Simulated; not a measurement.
## Ca2ZnSbN (built on the sites of a database entry of Ca2ZnN2): the cell at rest: cost of one run

DFT PBEsol, scalar-relativistic, plane waves, PAW. The cell holds 5 atoms.

The structure was built from a prototype and need not be the compound's stable phase.

The input, input.yaml:

```yaml
crystal:
  lattice:
    - [-2.0554243793, 2.0554243793, 7.2767894206]
    - [2.0554243793, -2.0554243793, 7.2767894206]
    - [2.0554243793, 2.0554243793, -7.2767894206]
  atoms:
    - { symbol: Ca, position: [0.3080806631, 0.3080806631, 0.0] }
    - { symbol: Ca, position: [0.6508092393, 0.6508092393, 0.0] }
    - { symbol: Zn, position: [0.0279745498, 0.0279745498, 0.0] }
    - { symbol: "N", position: [0.1520131505, 0.1520131505, 0.0] }
    - { symbol: Sb, position: [0.8611223972, 0.8611223972, 0.0] }
kpoints:
  mp_grid: { grid: [12, 12, 12] }
hamiltonian:
  xc: pbesol
scf:
  occupations: { method: gaussian, width: 0.1 }
output:
  forces: true
  stress: true
  eigenvalues: true
relax:
  adjacent_minimum: "off"
  f_tol: 0.005
  max_steps: 80
  cell: { stress_tol: 0.05 }
```

Started as:

```
dft run input.yaml --threads 8 --pin off --max-ram 14336MiB --backend cpu --events-out ev --progress --plain --runs-dir out
```

The cutoff in use is 420 eV. For reference, a run of the same kind (5 atoms, 59 k-points, 32 bands and 2,389 plane waves; 75 SCF cycles) took 36 s and 0.68 GiB on the same hardware.

What time and memory should one allow on 8 threads of Arm Neoverse V1, shared host?

A cutoff of 420 eV is a sphere of radius 10.5 Å⁻¹, so a cell of 123 Å³ holds about V·G³/6π² = 2,403 plane waves. At two electrons a band, the 52 electrons need 26 bands, and 6 more are carried. Symmetry cuts the 12×12×12 mesh from 1728 to 163 points. The run has 163 k-points, 32 bands and 2,389 plane waves. Taking the work of a cycle as k-points × spins × bands × plane waves, that is 2.8 times the reference, or 98 s at the reference's 75 cycles. The run needed 34 SCF cycles over 5 ionic steps, which makes it about 44 s. One copy of the wavefunctions takes 0.19 GiB at 16 bytes a coefficient, against 0.067 GiB in the reference; grids, projectors and work arrays come on top. Measured: about 53 s, with a peak of 0.92 GiB. The estimate holds within 25 %.

[Logs are printed without paths, hosts, clocks, repeated set-up lines and the standing remarks that a program may print on its own settings, such as how far it seeks lower states.]

[Hosts, paths, dates, database ids (printed as entryN), source tags and the programs' standing remarks are cut or masked in the printed files.]
